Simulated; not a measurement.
# Converging the field response of a ZnF2 (110) film, part 3 of 3

Which settings does the induced dipole of a ZnF2 (110) film need, and which can be cut?

Plane-wave DFT, PBE, built-in PAW (the session's first sound run).

So far, equivalent conductor thickness p/(ε₀AE) (Å): step 2 (single point, setting first choice) 6.27; step 15 (run, box 27.3 Å (run 6)) 6.27; step 16 (run, box 27.3 Å (run 7)) 6.25; step 17 (single point, box 27.3 Å (run 5)) 6.27; step 18 (run, box 27.3 Å (run 8)) 6.27.

### 19. Run, box 27.3 Å (run 9)

This step: plane-wave DFT, LDA, built-in PAW.

Contents of input.yaml:

```yaml
crystal:
  lattice:
    - [3.134, 0.0, 0.0]
    - [0.0, 6.6524606, 0.0]
    - [0.0, 0.0, 27.2735300728]
  atoms:
    - { symbol: F, position: [0.0, 0.5, 0.3299902864] }
    - { symbol: Zn, position: [0.0, 0.0, 0.3780418123] }
    - { symbol: Zn, position: [0.5, 0.5, 0.3780418123] }
    - { symbol: F, position: [0.5, 0.803, 0.3780418123] }
    - { symbol: F, position: [0.5, 0.197, 0.3780418123] }
    - { symbol: F, position: [0.0, 0.5, 0.4260933383] }
    - { symbol: F, position: [0.0, 0.0, 0.4519484741] }
    - { symbol: Zn, position: [0.0, 0.5, 0.5] }
    - { symbol: Zn, position: [0.5, 0.0, 0.5] }
    - { symbol: F, position: [0.5, 0.303, 0.5] }
    - { symbol: F, position: [0.5, 0.697, 0.5] }
    - { symbol: F, position: [0.0, 0.0, 0.5480515259] }
    - { symbol: F, position: [0.0, 0.5, 0.5739066617] }
    - { symbol: Zn, position: [0.0, 0.0, 0.6219581877] }
    - { symbol: Zn, position: [0.5, 0.5, 0.6219581877] }
    - { symbol: F, position: [0.5, 0.803, 0.6219581877] }
    - { symbol: F, position: [0.5, 0.197, 0.6219581877] }
    - { symbol: F, position: [0.0, 0.5, 0.6700097136] }
kpoints:
  mp_grid: { grid: [8, 4, 1] }
hamiltonian:
  xc: lda
scf:
  occupations: { method: fixed }
  convergence: { dr2_threshold: 1.0e-10 }
efield:
  axis: 3
  dipole_correction: true
  ramp_position: 0.97
  ramp_width: 0.06
  amplitude: 0.1
output:
  write_potential: true
  write_density: true
  volumetric_format: npy
```

Started as:

```console
$ dft run input.yaml --threads 4 --pin off --max-ram 6144MiB --backend cpu --events-out ev --progress --plain --runs-dir out
```

Numbers of over 12 decimals in the logs are rounded to 6 here.

The log of the run:

```text
[...]
Crystal: 18 atoms, lattice volume = 568.621 Å³
Basis set: ecut = 420 eV, 11135 PW (Γ)
Bands: 96, of which v1, the nominal top of the filled ones, is band 78 counted from 1 (77 counted from 0)
Symmetry: 4 space group operations
k-points: 15 of 32
[...]
k-point 0: bands = [... 74 lower, -4.4183, -4.2798, -3.8872, -3.5892, -1.3000, -0.7666, 0.6020, 2.5060, ... 14 higher]
  k-point 1: bands = [... 74 lower, -4.3607, -4.2514, -3.8858, -3.5876, -1.0048, -0.5738, 0.7251, 1.8948, ... 14 higher]
  k-point 2: bands = [... 74 lower, -4.3341, -4.1982, -3.8843, -3.5860, -0.6181, -0.3022, 0.8169, 1.3622, ... 14 higher]
  k-point 14: bands = [... 74 lower, -4.2489, -4.2412, -4.1290, -3.8894, 1.4938, 1.7932, 3.8516, 3.9054, ... 14 higher]
[key lines of the parts left out:]
SCF converged after 15 iterations
Free energy (F): -29008.358751 eV
Fermi energy:    -3.586016 eV
Dipole field:    D = 0.023246 V/Å  (p = 0.073049 e·Å, saw-weighted, corrected)
```

Elapsed: 18 s, on 4 threads of Intel Xeon Platinum 8559C (Emerald Rapids), shared host; peak memory 1.8 GiB.

The dipole corresponds to a conductor 6.340 Å thick, +1.18 % from the first choice, at 1.0 times its CPU time.

### 20. Run, box 27.3 Å (run 10)

This step: plane-wave DFT, r2SCAN, built-in PAW.

input.yaml, as its differences from that of step 19:

```diff
@@ -27,3 +27,3 @@
 hamiltonian:
-  xc: lda
+  xc: r2scan
 scf:
```

The log of the run:

```text
[...]
Crystal: 18 atoms, lattice volume = 568.621 Å³
Basis set: ecut = 500 eV, 14457 PW (Γ), exchange–correlation on 96×200×800 points (64 copies of the dense FFT grid, shifted against one another)
Bands: 96, of which v1, the nominal top of the filled ones, is band 78 counted from 1 (77 counted from 0)
Symmetry: 4 space group operations
k-points: 15 of 32
[...]
k-point 0: bands = [... 74 lower, -4.3460, -4.3136, -3.8588, -3.5311, -0.5284, -0.0251, 1.3947, 3.4525, ... 14 higher]
  k-point 1: bands = [... 74 lower, -4.3571, -4.2292, -3.8576, -3.5297, -0.2534, 0.1682, 1.5322, 2.7982, ... 14 higher]
  k-point 2: bands = [... 74 lower, -4.3591, -4.1573, -3.8564, -3.5284, 0.0945, 0.4348, 1.6900, 2.2004, ... 14 higher]
  k-point 14: bands = [... 74 lower, -4.2277, -4.2154, -4.1631, -3.8613, 2.2874, 2.6197, 4.9202, 4.9652, ... 14 higher]
[key lines of the parts left out:]
SCF converged after 12 iterations
Free energy (F): -29680.800589 eV
Fermi energy:    -3.528368 eV
Dipole field:    D = 0.022007 V/Å  (p = 0.069153 e·Å, saw-weighted, corrected)
```

The job ended after 30 s (4 threads; peak memory 2.9 GiB).

The dipole corresponds to a conductor 6.002 Å thick, -4.22 % from the first choice, at 1.8 times its CPU time.

### 21. Single point, box 27.3 Å (run 6)

This step: plane-wave DFT, PBE, norm-conserving.

input.yaml, as its differences from that of step 20:

```diff
@@ -27,3 +27,4 @@
 hamiltonian:
-  xc: r2scan
+  xc: pbe
+  pseudopotentials: { kind: nc }
 scf:
```

The log of the run:

```text
[...]
Crystal: 18 atoms, lattice volume = 568.621 Å³
Basis set: ecut = 1320 eV, 61889 PW (Γ)
Bands: 123, of which v1, the nominal top of the filled ones, is band 102 counted from 1 (101 counted from 0)
Symmetry: 4 space group operations
k-points: 15 of 32
[...]
k-point 0: bands = [... 98 lower, -3.3826, -3.2318, -2.8872, -2.5790, -0.1063, 0.3989, 1.7909, 3.7385, ... 17 higher]
  k-point 1: bands = [... 98 lower, -3.3215, -3.2169, -2.8858, -2.5775, 0.1775, 0.5926, 1.9257, 3.1285, ... 17 higher]
  k-point 2: bands = [... 98 lower, -3.2848, -3.1817, -2.8844, -2.5760, 0.5405, 0.8613, 2.0604, 2.5786, ... 17 higher]
  k-point 14: bands = [... 98 lower, -3.2576, -3.2282, -3.0864, -2.8781, 2.6693, 2.9772, 5.1239, 5.1717, ... 17 higher]
[key lines of the parts left out:]
SCF converged after 13 iterations
Free energy (F): -42334.802480 eV
Fermi energy:    -2.576019 eV
Dipole field:    D = 0.022969 V/Å  (p = 0.072177 e·Å, saw-weighted, corrected)
```

Run time: 1.9 min. Hardware: 4 threads; peak memory 4 GiB.

The dipole corresponds to a conductor 6.264 Å thick, -0.03 % from the first choice, at 6.3 times its CPU time.

### 22. Run, box 27.3 Å (run 11)

This step: plane-wave DFT, PBE, JTH PAW.

input.yaml, as its differences from that of step 21:

```diff
@@ -28,3 +28,3 @@
   xc: pbe
-  pseudopotentials: { kind: nc }
+  pseudopotentials: { kind: paw, source: jth }
 scf:
```

The log of the run:

```text
[...]
k-point 0: bands = [... 74 lower, -3.6945, -3.5872, -3.1803, -2.8708, -0.4862, 0.0182, 1.4104, 3.3598, ... 14 higher]
  k-point 1: bands = [... 74 lower, -3.6542, -3.5451, -3.1790, -2.8693, -0.2047, 0.2103, 1.5440, 2.7538, ... 14 higher]
  k-point 2: bands = [... 74 lower, -3.6395, -3.4831, -3.1777, -2.8679, 0.1551, 0.4779, 1.6787, 2.2037, ... 14 higher]
  k-point 14: bands = [... 74 lower, -3.5402, -3.5328, -3.4366, -3.1840, 2.2696, 2.5816, 4.7362, 4.7938, ... 14 higher]
[key lines of the parts left out:]
SCF converged after 13 iterations
Free energy (F): -29611.870716 eV
Fermi energy:    -2.867905 eV
Dipole field:    D = 0.022845 V/Å  (p = 0.071787 e·Å, saw-weighted, corrected)
```

Elapsed: 2.2 min, on 4 threads; peak memory 4.9 GiB.

The dipole corresponds to a conductor 6.231 Å thick, -0.57 % from the first choice, at 7.2 times its CPU time.

### 23. Comparing the runs

Times are for 4 threads of Intel Xeon Platinum 8559C (Emerald Rapids), shared host. The series side by side:

```
no.                         setting  equivalent conductor thickness p/(ε₀AE) (Å)     time  memory (GiB)
  1                    first choice                                        6.266     17 s           1.8
  2                   cutoff 250 eV                                        6.134    7.5 s           1.1
  3                   cutoff 330 eV                                        6.255     11 s           1.4
  4                   cutoff 600 eV                                        6.266     31 s           2.8
  5                        mesh 1x1                                        6.861    1.7 s          0.61
  6                        mesh 2x1                                        6.378    2.5 s          0.92
  7                        mesh 4x2                                        6.269      6 s           1.3
  8                       mesh 16x8                                        6.266     54 s           3.0
  9                     vacuum 10 Å                                        6.266     12 s           1.4
 10                     vacuum 14 Å                                        6.267     15 s           1.6
 11                     vacuum 26 Å                                        6.265     23 s           2.3
 12                 field 0.005 V/Å                                        6.266     17 s           1.9
 13                  field 0.03 V/Å                                        6.266     17 s           1.9
 14                   field 0.3 V/Å                                        6.269     18 s           1.9
 15          SCF threshold 1e-04 eV                                        6.249     15 s           1.8
 16          SCF threshold 1e-06 eV                                        6.267     15 s           1.8
 17          SCF threshold 1e-08 eV                                        6.266     16 s           1.9
 18        LDA, built-in PAW (420 eV)                                        6.340     18 s           1.8
 19     r2SCAN, built-in PAW (500 eV)                                        6.002     30 s           2.9
 20  PBE, norm-conserving (1320 eV)                                        6.264  1.9 min           4.0
 21          PBE, JTH PAW (1500 eV)                                        6.231  2.2 min           4.9
```

### 24. Summary of results

```json
{
  "equivalent conductor thickness, first choice": "6.266 Å",
  "equivalent conductor thickness, cutoff 250 eV": "6.134 Å",
  "equivalent conductor thickness, cutoff 600 eV": "6.266 Å",
  "equivalent conductor thickness, mesh 1x1": "6.861 Å",
  "equivalent conductor thickness, mesh 2x1": "6.378 Å",
  "equivalent conductor thickness, vacuum 26 Å": "6.265 Å",
  "equivalent conductor thickness, LDA, built-in PAW (420 eV)": "6.340 Å",
  "equivalent conductor thickness, r2SCAN, built-in PAW (500 eV)": "6.002 Å"
}
```

In words: The first choice gives 6.27 Å. Numerical settings off by more than 1 % against it: cutoff 250 eV (-2.1 %), mesh 1x1 (+9.5 %) and mesh 2x1 (+1.8 %). The cheapest single change that stays within 0.5 % is mesh 4x2, at 34 % of the CPU time. Functionals and files move it by +1.2 % (LDA, built-in PAW (420 eV)), -4.2 % (r2SCAN, built-in PAW (500 eV)), under 0.1 % (PBE, norm-conserving (1320 eV)) and -0.6 % (PBE, JTH PAW (1500 eV)). The film is symmetric and its atoms are held, so the dipole is the electronic response to the field alone. Times of a few seconds on a shared host rank the settings only roughly. In 1 run of the series (cutoff 250 eV) the program warns that electrons reach the sawtooth's ramp, which makes dipole and work function less sure.

[Logs are printed without paths, hosts, clocks, repeated set-up lines and the standing remarks that a program may print on its own settings, such as how far it seeks lower states.]

[Hosts, paths, dates, database ids (printed as entryN), source tags and the programs' standing remarks are cut or masked in the printed files.]

[Maps of the electrostatic potential energy from the program leave out the sawtooth potential of an applied field or a dipole correction, so their vacuum need not be flat; planar profiles and work functions include it.]
